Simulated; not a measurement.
# Ag(110) / 4.5 Å / 1 layer Pt(110) / 4.5 Å / Ag(110) under bias, part 2 of 2

Does scattering inside the middle film matter for Ag(110) / 4.5 Å / 1 layer Pt(110) / 4.5 Å / Ag(110)?

unnamed code; plane-wave DFT, PBE, PAW files; density and current solved under bias between two reservoirs (Landauer), atoms on ideal sites.

So far. Step 2 (With a voltage probe of 100 meV): The biased cycles converged, and the potential of a lead differs from one period to the next by at most 67 meV, more than the few hundredths of an eV wanted.

### 3. Coherent transport alone

The probe is taken away, which leaves coherent transport: elastic scattering and the film's resonances stay, the loss of phase and energy in the film goes, and states bound in the film are filled by rule, by the side they lie on.

Contents of input.yaml:

```yaml
crystal:
  lattice:
    - [2.8893797293, 0.0, 0.0]
    - [0.0, 4.0862, 0.0]
    - [0.0, 0.0, 69.2300756686]
  atoms:
    - { symbol: Ag, position: [0.0, 0.0, 0.1011121241] }
    - { symbol: Ag, position: [0.5, 0.5, 0.1219800756] }
    - { symbol: Ag, position: [0.0, 0.0, 0.1428480272] }
    - { symbol: Ag, position: [0.5, 0.5, 0.1637159787] }
    - { symbol: Ag, position: [0.0, 0.0, 0.1845839303] }
    - { symbol: Ag, position: [0.5, 0.5, 0.2054518818] }
    - { symbol: Ag, position: [0.0, 0.0, 0.2263198333] }
    - { symbol: Ag, position: [0.5, 0.5, 0.2471877849] }
    - { symbol: Ag, position: [0.0, 0.0, 0.2680557364] }
    - { symbol: Ag, position: [0.5, 0.5, 0.288923688] }
    - { symbol: Ag, position: [0.0, 0.0, 0.3097916395] }
    - { symbol: Ag, position: [0.5, 0.5, 0.3306595911] }
    - { symbol: Ag, position: [0.0, 0.0, 0.3515275426] }
    - { symbol: Ag, position: [0.5, 0.5, 0.3723954942] }
    - { symbol: Ag, position: [0.0, 0.0, 0.3932634457] }
    - { symbol: Ag, position: [0.5, 0.5, 0.4141313973] }
    - { symbol: Ag, position: [0.0, 0.0, 0.4349993488] }
    - { symbol: Pt, position: [0.5, 0.5, 0.5] }
    - { symbol: Ag, position: [0.0, 0.0, 0.5650006512] }
    - { symbol: Ag, position: [0.5, 0.5, 0.5858686027] }
    - { symbol: Ag, position: [0.0, 0.0, 0.6067365543] }
    - { symbol: Ag, position: [0.5, 0.5, 0.6276045058] }
    - { symbol: Ag, position: [0.0, 0.0, 0.6484724574] }
    - { symbol: Ag, position: [0.5, 0.5, 0.6693404089] }
    - { symbol: Ag, position: [0.0, 0.0, 0.6902083605] }
    - { symbol: Ag, position: [0.5, 0.5, 0.711076312] }
    - { symbol: Ag, position: [0.0, 0.0, 0.7319442636] }
    - { symbol: Ag, position: [0.5, 0.5, 0.7528122151] }
    - { symbol: Ag, position: [0.0, 0.0, 0.7736801667] }
    - { symbol: Ag, position: [0.5, 0.5, 0.7945481182] }
    - { symbol: Ag, position: [0.0, 0.0, 0.8154160697] }
    - { symbol: Ag, position: [0.5, 0.5, 0.8362840213] }
    - { symbol: Ag, position: [0.0, 0.0, 0.8571519728] }
    - { symbol: Ag, position: [0.5, 0.5, 0.8780199244] }
    - { symbol: Ag, position: [0.0, 0.0, 0.8988878759] }
kpoints:
  mp_grid: { grid: [7, 5, 1] }
hamiltonian:
  xc: pbe
scf:
  occupations: { method: fermi_dirac, width: 0.1 }
  max_iter: 80
output:
  current_voltage:
    leads: [[7, 9], [25, 27]]
    bias: [0.5]
    kmesh: [12, 10]
    de: 0.036
    electrode_ends: [16, 18]
  write_potential: true
  write_density: true
  volumetric_format: npy
```

Command:

```bash
$ dft run input.yaml --threads 4 --pin off --max-ram 15360MiB --backend cpu --events-out ev --progress --plain --runs-dir out
```

Numbers of over 12 decimals in the logs are rounded to 6 here.

What it wrote:

```text
[...]
Crystal: 35 atoms, lattice volume = 817.371 Å³
Basis set: ecut = 420 eV, 15975 PW (Γ)
Bands: 399, of which v1, the nominal top of the filled ones, is band 332 counted from 1 (331 counted from 0)
Symmetry: 8 space group operations
[...]
k-points: 12 of 35
[...]
SCF iter   1: F=—  HF=-270596.950255 eV  |F-HF|=—  |Δ(HF+E_count)|=         —  Δρ=1.52e-2  dr2=7.40e1  ethr=1.77e-3  ⟨swp⟩=5.8  Hψ=16523  notcnv=0  defer=234
[...]
SCF iter  13: F=-270596.073549 eV  HF=-270596.073549 eV  |F-HF|=5.56e-8  |Δ(HF+E_count)|=   2.64e-8  Δρ=1.49e-6  dr2=6.78e-8  ethr=1.51e-11  ⟨swp⟩=12.9  Hψ=20147  notcnv=0
SCF 1 converged in 13 iterations: F = -270596.073549 eV  dr2 = 6.78e-8
[...]
bias +0 V, iteration  1: dr2 7.34e-2 eV, mean Fermi level 11.5477 eV
bias +0 V, iteration  2: dr2 1.12e-2 eV, mean Fermi level 11.5460 eV
bias +0 V, iteration  3: dr2 7.24e-4 eV, mean Fermi level 11.5481 eV
bias +0 V, iteration  4: dr2 4.28e-5 eV, mean Fermi level 11.5492 eV
bias +0 V, iteration  5: dr2 7.63e-6 eV, mean Fermi level 11.5496 eV
bias +0 V, iteration  6: dr2 8.20e-7 eV, mean Fermi level 11.5498 eV
bias +0 V, iteration  7: dr2 6.09e-8 eV, mean Fermi level 11.5499 eV
bias +0.5 V, iteration  1: dr2 6.72e1 eV, mean Fermi level 11.5666 eV
bias +0.5 V, iteration  2: dr2 1.11e1 eV, mean Fermi level 11.5555 eV
bias +0.5 V, iteration  3: dr2 8.00e-1 eV, mean Fermi level 11.5704 eV
bias +0.5 V, iteration  4: dr2 3.99e-2 eV, mean Fermi level 11.5593 eV
bias +0.5 V, iteration  5: dr2 6.04e-3 eV, mean Fermi level 11.5581 eV
bias +0.5 V, iteration  6: dr2 4.48e-4 eV, mean Fermi level 11.5577 eV
bias +0.5 V, iteration  7: dr2 2.01e-5 eV, mean Fermi level 11.5577 eV
bias +0.5 V, iteration  8: dr2 1.09e-5 eV, mean Fermi level 11.5577 eV
bias +0.5 V, iteration  9: dr2 5.58e-7 eV, mean Fermi level 11.5577 eV
bias +0.5 V, iteration 10: dr2 3.41e-8 eV, mean Fermi level 11.5577 eV
transmission: 152 of 1512 steps passed
transmission: 304 of 1512 steps passed
[...]
transmission: 1512 of 1512 steps passed
[...]
SCF converged after 13 iterations
Free energy (F): -270596.073549 eV
[...]
Internal energy: -270595.694060 eV  (E = F + TS)
E sigma→0 (E₀):  -270595.883804 eV
Entropy (-TS):   -0.379489 eV (-10.843 meV/atom)
Fermi energy:    11.541139 eV
[...]
--- Band table (eV; the first three rows and the last of 12) ---
  k-point 0: bands = [... 328 lower, 10.5610, 10.5803, 10.8502, 11.0168, 11.5046, 11.5795, 11.7012, 11.7328, ... 63 higher]
  k-point 1: bands = [... 328 lower, 10.6812, 10.6844, 10.8895, 10.9139, 11.2632, 11.2637, 11.6187, 11.6351, ... 63 higher]
  k-point 2: bands = [... 328 lower, 9.3968, 9.6661, 9.6669, 10.0487, 10.0493, 10.3290, 10.3341, 10.6142, ... 63 higher]
  k-point 11: bands = [... 328 lower, 12.4343, 12.7491, 12.7493, 13.1154, 13.1164, 13.4404, 13.4408, 13.8327, ... 63 higher]
--- Current–voltage curve ---
[...]
electrodes : end at 30.12 and 39.12 Å
  density    : 419 bands, filled at a thermal energy of 1.000e-1 eV; current at 300 K
[...]
At 0 V the conductance is 3.4808e-6 S, 2.9482e13 S/m².
  At 0.5 V, more electrons lie in bound states, which couple to no lead and are filled by their side, than have moved since 0 V: before a thin film that holds them the field can be low. See output.current_voltage.electrode_ends.
```

Wall time 19 min (4 threads of Arm Neoverse V1, shared host); peak memory 9 GiB.

This step gave:

```
conductance at 0 V                        : 2.95e13 S/m²
conductance at 0 V per cell               : 0.04492 G₀
current at 0.5 V                          : 1.31e-6 A
voltage drop at 0.5 V                     : 0.4862 V
I/V at the lowest positive bias, per cell : 0.03380 G₀
```

Cell area 11.807 Å². The current through one cell, I by bias:

| bias (V) | current through one cell, I (μA) |
| --- | --- |
| 0.000 | 0 |
| 0.500 | 1.31 |

Curves for up to five of the biases; the window between the two Fermi levels is ±V/2. Transmission per spin, zone mean against energy, zero at the mean Fermi level; read off at these points:

| energy (eV) | 0 V | 0.5 V |
| --- | --- | --- |
| -0.540 | - | 0.129 |
| -0.504 | - | 0.122 |
| -0.468 | - | 0.0766 |
| -0.432 | - | 0.0211 |
| -0.396 | - | 0.0184 |
| -0.360 | - | 0.0174 |
| -0.324 | - | 0.0848 |
| -0.288 | 0.0206 | 0.0643 |
| -0.252 | 0.0604 | 0.0258 |
| -0.216 | 0.0654 | 0.0209 |
| -0.180 | 0.0421 | 0.0377 |
| -0.144 | 0.0224 | 0.0298 |
| -0.108 | 0.0340 | 0.0205 |
| -0.072 | 0.0405 | 0.0687 |
| -0.036 | 0.0246 | 0.0150 |
| 0.000 | 0.0967 | 0.0461 |
| 0.036 | 0.0161 | 0.0381 |
| 0.072 | 0.0398 | 0.0452 |
| 0.108 | 0.0429 | 0.0311 |
| 0.144 | 0.0482 | 0.0185 |
| 0.180 | 0.0318 | 0.0158 |
| 0.216 | 0.0197 | 0.0229 |
| 0.252 | 0.0171 | 0.0431 |
| 0.288 | 0.0219 | 0.0550 |
| 0.324 | - | 0.0199 |
| 0.360 | - | 0.0137 |
| 0.396 | - | 0.0115 |
| 0.432 | - | 0.0107 |
| 0.468 | - | 0.0112 |
| 0.504 | - | 0.0278 |
| 0.540 | - | 0.0142 |

Open channels of the leads at 0 V, zone mean against energy, zero at the Fermi level:

| energy (eV) | channels left | channels right |
| --- | --- | --- |
| -0.288 | 1.41 | 1.41 |
| -0.252 | 1.39 | 1.39 |
| -0.216 | 1.41 | 1.41 |
| -0.180 | 1.38 | 1.38 |
| -0.144 | 1.41 | 1.41 |
| -0.108 | 1.38 | 1.38 |
| -0.072 | 1.44 | 1.44 |
| -0.036 | 1.44 | 1.44 |
| 0.000 | 1.41 | 1.41 |
| 0.036 | 1.38 | 1.38 |
| 0.072 | 1.41 | 1.41 |
| 0.108 | 1.41 | 1.41 |
| 0.144 | 1.41 | 1.41 |
| 0.180 | 1.41 | 1.41 |
| 0.216 | 1.44 | 1.44 |
| 0.252 | 1.44 | 1.44 |
| 0.288 | 1.41 | 1.41 |

The Hartree potential energy less that at 0 V, planar mean, 0.5 V by z:

| z (Å) | Hartree potential energy less that at 0 V, planar mean, 0.5 V (eV) |
| --- | --- |
| 0.0 | 0.00383 |
| 2.5 | 0.117 |
| 5.0 | 0.226 |
| 7.5 | 0.256 |
| 10.0 | 0.256 |
| 12.5 | 0.254 |
| 15.0 | 0.253 |
| 17.5 | 0.252 |
| 20.0 | 0.252 |
| 22.5 | 0.252 |
| 25.0 | 0.252 |
| 27.5 | 0.252 |
| 30.0 | 0.248 |
| 32.5 | -0.00507 |
| 35.0 | -0.0621 |
| 37.5 | -0.180 |
| 40.0 | -0.231 |
| 42.5 | -0.234 |
| 45.0 | -0.236 |
| 47.5 | -0.235 |
| 50.0 | -0.235 |
| 52.5 | -0.237 |
| 55.0 | -0.239 |
| 57.5 | -0.241 |
| 60.0 | -0.240 |
| 62.5 | -0.240 |
| 65.0 | -0.186 |
| 67.5 | -0.0746 |

The conductance at 0 V is 2.9e13 S/m², 4.3 % over the 2.8e13 S/m² of the last finished run.

### 4. What came out

```
conductance at 0 V, with the probe       : 2.8e13 S/m²
current density at 0.5 V, with the probe : 1.33e13 A/m²
voltage drop at 0.5 V, with the probe    : 0.483 V
```

**Reading.** With the voltage probe the junction passes 1.3e13 A/m² at 0.5 V and has a conductance of 2.8e13 S/m² at 0 V. With 0.043 G0 per surface cell the junction is in the tunnelling regime. 96.6 % of the bias falls between the cuts in the two leads at 0.5 V, the rest at the reservoirs. The leads' potential fails to repeat by up to 67 meV, more than the few hundredths of an eV wanted. On every other k-point the current with the probe differs by up to 5.5 % (at 0.5 V), a sign, though no proof, that the mesh serves. On every other k-point the current without the probe differs by up to 19 % (at 0.5 V), so the mesh isn't converged. With the voltage probe the current at 0.5 V is 1.20 times that of coherent transport alone; a probe lets electrons enter the film and leave at another wavevector and energy, and it also changes the film's filling under bias. Spin-orbit coupling is left out, which matters for Pt. Pt(110) is stretched by 4.2 % in plane to fit Ag(110).

[Logs are printed without paths, hosts, clocks, repeated set-up lines and the standing remarks that a program may print on its own settings, such as how far it seeks lower states.]

[Hosts, paths, dates, database ids (printed as entryN), source tags and the programs' standing remarks are cut or masked in the printed files.]
